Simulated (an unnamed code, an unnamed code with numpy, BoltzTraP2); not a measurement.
# Strain and the band edges of LiTlBr2 (invented, CuAu-ordered zincblende type)

Wanted: volume and shear deformation potentials of LiTlBr2 (invented, CuAu-ordered zincblende type), with elastic constants from the same runs. The cell was relaxed beforehand at this level; its volume lies 8.9 % under that of the starting entry.

Calculated with the unnamed code; DFT PBEsol, scalar-relativistic, plane waves, PAW.

This is a report of a sequence of runs, with most program output left out.

**1. Starting point**

The structure is tetragonal, space group P-4m2 (No. 115). The conventional cell has a = 4.402 Å, b = 4.402 Å, c = 7.089 Å, α = 90.00°, β = 90.00°, γ = 90.00°. Li has 4 Br at 2.56 Å nearest. Nearest to Tl lie 4 Br at 3.14 Å. Br has 2 Li at 2.56 Å and 2 Tl at 3.14 Å nearest. Farther neighbours and most contacts between anions are not listed.

As a file:

```cif
data_structure
_symmetry_space_group_name_H-M 'P-4m2'
_symmetry_Int_Tables_number 115
_cell_length_a 4.4024
_cell_length_b 4.4024
_cell_length_c 7.0893
_cell_angle_alpha 90.000
_cell_angle_beta 90.000
_cell_angle_gamma 90.000
_cell_volume 137.40
loop_
_atom_site_label
_atom_site_type_symbol
_atom_site_symmetry_multiplicity
_atom_site_Wyckoff_symbol
_atom_site_fract_x
_atom_site_fract_y
_atom_site_fract_z
_atom_site_occupancy
Li1 Li 1 a 0.00000 0.00000 0.00000 1
Tl1 Tl 1 c 0.50000 0.50000 0.50000 1
Br1 Br 2 g 0.00000 0.50000 0.18454 1
```

**2. Tight relaxation**

The runs that follow take small differences, which need a base closer to rest than an ordinary relaxation gives.

input.yaml reads:

```yaml
crystal:
  lattice:
    - [4.4023689063, 0.0, 0.0]
    - [0.0, 4.4023689063, 0.0]
    - [0.0, 0.0, 7.0892856198]
  atoms:
    - { symbol: Li, position: [0.0, 0.0, 0.0] }
    - { symbol: Tl, position: [0.5, 0.5, 0.5] }
    - { symbol: Br, position: [0.0, 0.5, 0.184538592] }
    - { symbol: Br, position: [0.5, 0.0, 0.815461408] }
kpoints:
  mp_grid: { grid: [6, 6, 4] }
hamiltonian:
  xc: pbesol
scf:
  occupations: { method: fixed }
output:
  forces: true
  stress: true
  eigenvalues: true
relax:
  adjacent_minimum: "off"
  f_tol: 0.001
  max_steps: 60
  cell: { stress_tol: 0.01 }
```

On the command line:

```sh
dft run input.yaml --threads 2 --pin off --max-ram 5120MiB --backend cpu --events-out ev --progress --plain --runs-dir out
```

Run time: 11 s. Hardware: 2 threads of Intel Xeon Platinum 8259CL at 2.50GHz (Skylake/Cascade Lake), shared host; peak memory 0.46 GiB; 22 s of CPU time.

Little changed from the start: no atom moved by 0.005 Å and no cell edge by 0.1 %.

This step gave:

```
free energy                         : -16975.8881 eV
pressure                            : 0.006709 GPa
energy per atom                     : -4243.9720 eV
volume per atom                     : 34.38 Å³
VBM k                               : -0.5, -0.5, -0.5
CBM k                               : -0.5, -0.5, 0
gap on the ground-state mesh        : 2.867 eV
direct gap on the ground-state mesh : 3.088 eV
```

**3. Curvature at the band edges**

Central differences along 13 directions give the curvature at each extremum. Two step lengths are used, which the caption names.

input.yaml reads:

```yaml
crystal:
  lattice:
    - [4.4036600177, 0.0, 0.0]
    - [0.0, 4.4036600177, 0.0]
    - [0.0, 0.0, 7.091000966]
  atoms:
    - { symbol: Li, position: [0.0, 0.0, 0.0] }
    - { symbol: Tl, position: [0.5, 0.5, 0.5] }
    - { symbol: Br, position: [0.0, 0.5, 0.1844585822] }
    - { symbol: Br, position: [0.5, 0.0, 0.8155414178] }
kpoints:
  mp_grid: { grid: [6, 6, 4] }
hamiltonian:
  xc: pbesol
scf:
  occupations: { method: gaussian, width: 0.01 }
  n_extra_bands: 10
output:
  eigenvalues: true
  eigenstates:
    kpoints:
      - [-0.5, -0.5, 0.0]
      - [-0.494393086, -0.5, 0.0]
      - [-0.5, -0.494393086, 0.0]
      - [-0.5, -0.5, 0.009028543]
      - [-0.496035313, -0.496035313, 0.0]
      - [-0.496035313, -0.503964687, 0.0]
      - [-0.496035313, -0.5, 0.006384144]
      - [-0.496035313, -0.5, -0.006384144]
      [... 257 more points cut here ...]
checkpoint:
  read: start.run
  write: ck
  compress: false
  write_wavefunctions: false
  write_every: 100000
```

Elapsed: 25 s, on 2 threads; peak memory 0.73 GiB; 50 s of CPU time.

Numbers from this step:

| Property | Result |
| --- | --- |
| gap | 2.867 eV |
| least direct gap at the extrema | 3.088 eV |

Principal masses from central differences at 0.008 and 0.03 1/Å; none where several bands meet, where no mass tensor could be fitted or where the gap at the point is too small for a parabola. Band extrema:

| band | point | k1 | k2 | k3 | valleys in the zone | degeneracy | E - E_VBM (eV) | direct gap there (eV) | m1 (m_e) | m2 (m_e) | m3 (m_e) | DOS mass of one valley (m_e) | conductivity mass (m_e) | non-parabolicity (1/eV) |
| --- | --- | --- | --- | --- | --- | --- | --- | --- | --- | --- | --- | --- | --- | --- |
| conduction | M | -0.5 | -0.5 | 0 | 1 | 2 | 2.867 | 3.647 | - | - | - | - | - | - |
| conduction | R | 0 | -0.5 | -0.5 | 2 | 1 | 2.883 | 3.894 | 0.569 | 1.27 | 1.56 | 1.04 | 0.943 | - |
| conduction | Z | 0 | 0 | -0.5 | 1 | 1 | 3.192 | 3.272 | 0.354 | 0.382 | 0.382 | 0.373 | 0.373 | - |
| valence | A | -0.5 | -0.5 | -0.5 | 1 | 1 | 0 | 3.546 | 0.482 | 1.42 | 1.42 | 0.991 | 0.861 | - |
| valence | X | 0 | -0.5 | 0 | 2 | 1 | -0.0154 | 3.088 | 0.424 | 1.98 | 2.04 | 1.2 | 0.895 | - |

The refined gap is 2.867 eV, within a few meV of the value on the ground-state mesh. Spin–orbit coupling is left out, and with these heavy atoms it can move the edges and change the masses.

**4. Strained cell: uniform, +0.5 %**

Uniform scaling of the cell gives the volume potentials and the stiffness against it.

The cell differs from the one that the last finished run ended in (a 4.404 → 4.426 Å, b 4.404 → 4.426 Å, c 7.091 → 7.126 Å).

input.yaml reads:

```yaml
crystal:
  lattice:
    - [4.4256783178, 0.0, 0.0]
    - [0.0, 4.4256783178, 0.0]
    - [0.0, 0.0, 7.1264559708]
  atoms:
    - { symbol: Li, position: [0.0, 0.0, 0.0] }
    - { symbol: Tl, position: [0.5, 0.5, 0.5] }
    - { symbol: Br, position: [0.0, 0.5, 0.1844585822] }
    - { symbol: Br, position: [0.5, 0.0, 0.8155414178] }
kpoints:
  mp_grid: { grid: [4, 4, 4] }
hamiltonian:
  xc: pbesol
scf:
  occupations: { method: gaussian, width: 0.01 }
  n_extra_bands: 8
output:
  forces: true
  stress: true
  eigenvalues: true
  eigenstates:
    kpoints:
      - [0.5, 0.5, 0.0]
      - [0.0, 0.5, 0.5]
      - [0.5, 0.0, 0.5]
      - [0.0, 0.0, 0.5]
      - [0.5, 0.5, 0.5]
  write_potential: true
  volumetric_format: npy
relax:
  adjacent_minimum: "off"
  f_tol: 0.002
  max_steps: 30
```

It took 7.2 s on 2 threads; peak memory 0.44 GiB.

Relaxation path:

| step | energy less that of the first step (eV) | largest force component (eV/Å) |
| --- | --- | --- |
| 1 | 0.0000 | 0.0187 |
| 2 | -0.0001 | 0.0015 |
| 3 | -0.0001 | 0.0015 |

Forces are held to the 8 operations that the run works with; a distortion that breaks them can't arise in this run.

The relaxed structure:

```xyz
4
Lattice="4.4257 0.0000 0.0000 0.0000 4.4257 0.0000 0.0000 0.0000 7.1265" Properties=species:S:1:pos:R:3 pbc="T T T"
Li    0.0000    0.0000    0.0000
Tl    2.2128    2.2128    3.5632
Br    0.0000    2.2128    1.3205
Br    2.2128    0.0000    5.8059
```

A gap read on the k-mesh alone can miss the band edges.

From the run's Fermi level; bands 1 to 15 are filled. Levels at the listed points:

| k1 | k2 | k3 | band 13 (eV) | band 14 (eV) | band 15 (eV) | band 16 (eV) | band 17 (eV) | band 18 (eV) |
| --- | --- | --- | --- | --- | --- | --- | --- | --- |
| 0.5 | 0.5 | 0 | -3.315 | -3.226 | -2.202 | 1.452 | 1.452 | 4.708 |
| 0 | 0.5 | 0.5 | -2.924 | -2.553 | -2.435 | 1.461 | 3.701 | 4.066 |
| 0.5 | 0 | 0.5 | -2.924 | -2.553 | -2.435 | 1.461 | 3.701 | 4.066 |
| 0 | 0 | 0.5 | -2.589 | -2.589 | -1.53 | 1.751 | 3.702 | 3.926 |
| 0.5 | 0.5 | 0.5 | -3.418 | -3.368 | -1.452 | 2.11 | 2.11 | 4.185 |

The pressure is -0.22 GPa.

**5. Strained cell: uniform, -0.5 %**

The opposite sign, so that central differences cancel the even orders.

The cell differs from the one that the last finished run ended in (a 4.426 → 4.382 Å, b 4.426 → 4.382 Å, c 7.126 → 7.056 Å).

input.yaml: that of step 4 with these lines changed.

```diff
@@ -2,5 +2,5 @@
   lattice:
-    - [4.4256783178, 0.0, 0.0]
-    - [0.0, 4.4256783178, 0.0]
-    - [0.0, 0.0, 7.1264559708]
+    - [4.3816417176, 0.0, 0.0]
+    - [0.0, 4.3816417176, 0.0]
+    - [0.0, 0.0, 7.0555459611]
   atoms:
```

Elapsed: 7 s, on 2 threads; peak memory 0.45 GiB.

Step by step:

| step | energy less that of the first step (eV) | largest force component (eV/Å) |
| --- | --- | --- |
| 1 | 0.0000 | 0.0192 |
| 2 | -0.0001 | 0.0024 |
| 3 | -0.0001 | 0.0000 |

Forces are held to the 8 operations that the run works with; a distortion that breaks them can't arise in this run.

Final coordinates:

```xyz
4
Lattice="4.3816 0.0000 0.0000 0.0000 4.3816 0.0000 0.0000 0.0000 7.0555" Properties=species:S:1:pos:R:3 pbc="T T T"
Li    0.0000    0.0000    0.0000
Tl    2.1908    2.1908    3.5278
Br    0.0000    2.1908    1.2962
Br    2.1908    0.0000    5.7593
```

From the run's Fermi level; bands 1 to 15 are filled. Levels at the listed points:

| k1 | k2 | k3 | band 13 (eV) | band 14 (eV) | band 15 (eV) | band 16 (eV) | band 17 (eV) | band 18 (eV) |
| --- | --- | --- | --- | --- | --- | --- | --- | --- |
| 0.5 | 0.5 | 0 | -3.38 | -3.285 | -2.223 | 1.413 | 1.413 | 4.731 |
| 0 | 0.5 | 0.5 | -2.963 | -2.585 | -2.453 | 1.438 | 3.768 | 4.133 |
| 0.5 | 0 | 0.5 | -2.963 | -2.585 | -2.453 | 1.438 | 3.768 | 4.133 |
| 0 | 0 | 0.5 | -2.617 | -2.617 | -1.495 | 1.764 | 3.689 | 3.995 |
| 0.5 | 0.5 | 0.5 | -3.493 | -3.434 | -1.413 | 2.114 | 2.114 | 4.219 |

The pressure is 0.26 GPa.

**6. Strained cell: along x, +0.5 %**

A stretch along x gives the potentials and stresses for that axis.

The cell differs from the one that the last finished run ended in (a 4.382 → 4.426 Å, b 4.382 → 4.404 Å, c 7.056 → 7.091 Å).

input.yaml: that of step 5 with these lines changed.

```diff
@@ -2,5 +2,5 @@
   lattice:
-    - [4.3816417176, 0.0, 0.0]
-    - [0.0, 4.3816417176, 0.0]
-    - [0.0, 0.0, 7.0555459611]
+    - [4.4256783178, 0.0, 0.0]
+    - [0.0, 4.4036600177, 0.0]
+    - [0.0, 0.0, 7.091000966]
   atoms:
```

Run time: 13 s. Hardware: 2 threads; peak memory 0.46 GiB; 25 s of CPU time.

Hardly anything moved in the relaxation; the energy changed by under 0.2 meV an atom.

From the run's Fermi level; bands 1 to 15 are filled. Levels at the listed points:

| k1 | k2 | k3 | band 13 (eV) | band 14 (eV) | band 15 (eV) | band 16 (eV) | band 17 (eV) | band 18 (eV) |
| --- | --- | --- | --- | --- | --- | --- | --- | --- |
| 0.5 | 0.5 | 0 | -3.331 | -3.241 | -2.205 | 1.431 | 1.457 | 4.743 |
| 0 | 0.5 | 0.5 | -2.932 | -2.573 | -2.441 | 1.46 | 3.724 | 4.067 |
| 0.5 | 0 | 0.5 | -2.931 | -2.557 | -2.433 | 1.47 | 3.725 | 4.099 |
| 0 | 0 | 0.5 | -2.607 | -2.588 | -1.516 | 1.757 | 3.701 | 3.927 |
| 0.5 | 0.5 | 0.5 | -3.439 | -3.385 | -1.431 | 2.106 | 2.137 | 4.206 |

**7. Strained cell: along x, -0.5 %**

The same strain reversed: the difference of the two runs gives the linear term.

The cell differs from the one that the last finished run ended in (a 4.426 → 4.382 Å).

input.yaml: that of step 6 with these lines changed.

```diff
@@ -2,3 +2,3 @@
   lattice:
-    - [4.4256783178, 0.0, 0.0]
+    - [4.3816417176, 0.0, 0.0]
     - [0.0, 4.4036600177, 0.0]
```

Wall time 10 s (2 threads); peak memory 0.47 GiB; 20 s of CPU time.

No atom moved by 0.005 Å in the relaxation.

From the run's Fermi level; bands 1 to 15 are filled. Levels at the listed points:

| k1 | k2 | k3 | band 13 (eV) | band 14 (eV) | band 15 (eV) | band 16 (eV) | band 17 (eV) | band 18 (eV) |
| --- | --- | --- | --- | --- | --- | --- | --- | --- |
| 0.5 | 0.5 | 0 | -3.35 | -3.257 | -2.208 | 1.423 | 1.446 | 4.746 |
| 0 | 0.5 | 0.5 | -2.941 | -2.552 | -2.435 | 1.451 | 3.756 | 4.146 |
| 0.5 | 0 | 0.5 | -2.943 | -2.567 | -2.442 | 1.443 | 3.757 | 4.111 |
| 0 | 0 | 0.5 | -2.603 | -2.585 | -1.498 | 1.771 | 3.703 | 3.962 |
| 0.5 | 0.5 | 0.5 | -3.455 | -3.403 | -1.423 | 2.1 | 2.129 | 4.211 |

**8. Strained cell: along z, +0.5 %**

A stretch along z gives the potentials and stresses for that axis.

The cell differs from the one that the last finished run ended in (a 4.382 → 4.404 Å, c 7.091 → 7.126 Å).

input.yaml: that of step 7 with these lines changed.

```diff
@@ -2,5 +2,5 @@
   lattice:
-    - [4.3816417176, 0.0, 0.0]
+    - [4.4036600177, 0.0, 0.0]
     - [0.0, 4.4036600177, 0.0]
-    - [0.0, 0.0, 7.091000966]
+    - [0.0, 0.0, 7.1264559708]
   atoms:
```

The job ended after 6.9 s (2 threads; peak memory 0.44 GiB).

From the run's Fermi level; bands 1 to 15 are filled. Levels at the listed points:

| k1 | k2 | k3 | band 13 (eV) | band 14 (eV) | band 15 (eV) | band 16 (eV) | band 17 (eV) | band 18 (eV) |
| --- | --- | --- | --- | --- | --- | --- | --- | --- |
| 0.5 | 0.5 | 0 | -3.333 | -3.241 | -2.204 | 1.443 | 1.443 | 4.745 |
| 0 | 0.5 | 0.5 | -2.934 | -2.547 | -2.436 | 1.444 | 3.733 | 4.111 |
| 0.5 | 0 | 0.5 | -2.934 | -2.547 | -2.436 | 1.444 | 3.733 | 4.111 |
| 0 | 0 | 0.5 | -2.585 | -2.585 | -1.513 | 1.765 | 3.705 | 3.963 |
| 0.5 | 0.5 | 0.5 | -3.433 | -3.386 | -1.443 | 2.104 | 2.104 | 4.192 |

**9. Strained cell: along z, -0.5 %**

The cell differs from the one that the last finished run ended in (c 7.126 → 7.056 Å).

input.yaml: that of step 8 with these lines changed.

```diff
@@ -4,3 +4,3 @@
     - [0.0, 4.4036600177, 0.0]
-    - [0.0, 0.0, 7.1264559708]
+    - [0.0, 0.0, 7.0555459611]
   atoms:
```

Run time: 7.2 s. Hardware: 2 threads; peak memory 0.44 GiB; 14 s of CPU time.

From the run's Fermi level; bands 1 to 15 are filled. Levels at the listed points:

| k1 | k2 | k3 | band 13 (eV) | band 14 (eV) | band 15 (eV) | band 16 (eV) | band 17 (eV) | band 18 (eV) |
| --- | --- | --- | --- | --- | --- | --- | --- | --- |
| 0.5 | 0.5 | 0 | -3.359 | -3.267 | -2.222 | 1.423 | 1.423 | 4.736 |
| 0 | 0.5 | 0.5 | -2.951 | -2.59 | -2.452 | 1.456 | 3.735 | 4.088 |
| 0.5 | 0 | 0.5 | -2.951 | -2.59 | -2.452 | 1.456 | 3.735 | 4.088 |
| 0 | 0 | 0.5 | -2.619 | -2.619 | -1.513 | 1.751 | 3.688 | 3.958 |
| 0.5 | 0.5 | 0.5 | -3.476 | -3.414 | -1.423 | 2.12 | 2.12 | 4.213 |

**10. Deformation potentials**

Levels of different cells share no zero. Differences between bands need none; single edges are taken against the potential at the nuclei and a deep semicore band.

This step: DFT PBEsol, scalar-relativistic, plane waves, PAW (unnamed code with numpy post-processing).

Numbers from this step:

| Item | Value |
| --- | --- |
| modulus for uniform scaling (Voigt) | 16.1 GPa |
| conduction volume potential | 3.37 eV, from the deepest semicore band |
| valence volume potential | 0.803 eV, from the deepest semicore band |
| longitudinal constants | 18.4, 18.4, 24.8 GPa, along x, y and z of the run's Cartesian frame, ions relaxed |
| effective acoustic potentials | 3.7, 2.05 eV, electrons and holes, as the scattering model takes them: the volume part, with a shear part where a uniaxial potential or b and d were obtained; below cubic symmetry the r.m.s. over the strain directions that were run, each counted once |
| bulk modulus | 13.4 GPa |
| volume deformation potential of the gap | 2.567 eV, dE_gap/dlnV |
| pressure coefficient of the gap | -91.6 meV/GPa |

Central differences at +-0.005; hydro per unit volume strain; mean over a degenerate set; potential at the nuclei: smooth potential under a Gaussian of 0.2 Å, mean over atoms; neither reference gives absolute potentials. Deformation, by row:

| strain | band | point | kx (Å⁻¹) | ky (Å⁻¹) | kz (Å⁻¹) | dE/d(strain), from the electrostatic potential at the nuclei (eV) | the same from the deepest semicore band (eV) | lowest branch less the mean (eV) | highest branch less the mean (eV) |
| --- | --- | --- | --- | --- | --- | --- | --- | --- | --- |
| hydro | conduction | M | -0.713 | -0.713 | 0 | 1.177 | 3.37 | 0 | 0 |
| hydro | conduction | R | 0 | -0.713 | -0.443 | 0.669 | 2.861 | - | - |
| hydro | conduction | Z | 0 | 0 | -0.443 | -0.54 | 1.653 | - | - |
| hydro | valence | A | -0.713 | -0.713 | -0.443 | -1.39 | 0.803 | - | - |
| xx | conduction | M | -0.713 | -0.713 | 0 | 1.681 | 4.133 | -2.455 | 2.455 |
| xx | conduction | R | 0 | -0.713 | -0.443 | 1.659 | 4.112 | - | - |
| xx | conduction | R | -0.713 | 0 | -0.443 | 3.374 | 5.827 | - | - |
| xx | conduction | Z | 0 | 0 | -0.443 | -0.66 | 1.793 | - | - |
| xx | valence | A | -0.713 | -0.713 | -0.443 | -0.215 | 2.237 | - | - |
| zz | conduction | M | -0.713 | -0.713 | 0 | 0.298 | 2.083 | 0 | 0 |
| zz | conduction | R | 0 | -0.713 | -0.443 | -2.835 | -1.05 | - | - |
| zz | conduction | Z | 0 | 0 | -0.443 | -0.27 | 1.515 | - | - |
| zz | valence | A | -0.713 | -0.713 | -0.443 | -3.625 | -1.84 | - | - |

One per cent more volume, by uniform scaling, moves the gap of 2.87 eV by +26 meV.

**11. Outcome**

```yaml
modulus_for_uniform_scaling_voigt: 16.1 GPa
conduction_volume_potential: 3.37 eV, from the deepest semicore band
valence_volume_potential: 0.803 eV, from the deepest semicore band
longitudinal_constants: 18.4, 18.4, 24.8 GPa, along x, y and z of the run's Cartesian frame, ions relaxed
effective_acoustic_potentials: 3.7, 2.05 eV, electrons and holes, as the scattering model takes them: the volume part, with a shear part where a uniaxial potential or b and d were obtained; below cubic symmetry the r.m.s. over the strain directions that were run, each counted once
bulk_modulus: 13.4 GPa
volume_deformation_potential_of_the_gap: 2.567 eV, dE_gap/dlnV
pressure_coefficient_of_the_gap: -91.6 meV/GPa
```

What this shows: The gap changes by 2.57 eV per unit of uniform volume strain, and by -92 meV per GPa of hydrostatic pressure. Uniform shrinking of the cell narrows the gap. Pressure strains the axes unevenly, the soft one most, so the pressure coefficient follows from the strain along each axis and is not the volume potential over the bulk modulus. Differences between bands need no reference. Shifts of a single edge depend on the reference, and neither one used here is absolute. The order of the valleys is fragile: by their volume potentials in PBEsol the R valley drops below the M valley at a volume change of about +3.2 %, while the starting entry lies at +9.7 %, beyond that point. Spin–orbit coupling is left out, which can shift and split bands of the heavier elements. The structure was built on a prototype and is not known to exist; its stability against other structures was not tested. Below cubic symmetry pressure strains the axes unequally, so the pressure coefficient is built from the potentials along the axes and differs from −a/B.

[Launcher and loader lines and one remark on files are left out of these logs.]

[Logs are printed without paths, hosts, clocks, repeated set-up lines and the standing remarks that a program may print on its own settings, such as how far it seeks lower states.]

[Hosts, paths, dates, database ids (printed as entryN), source tags and the programs' standing remarks are cut or masked in the printed files.]
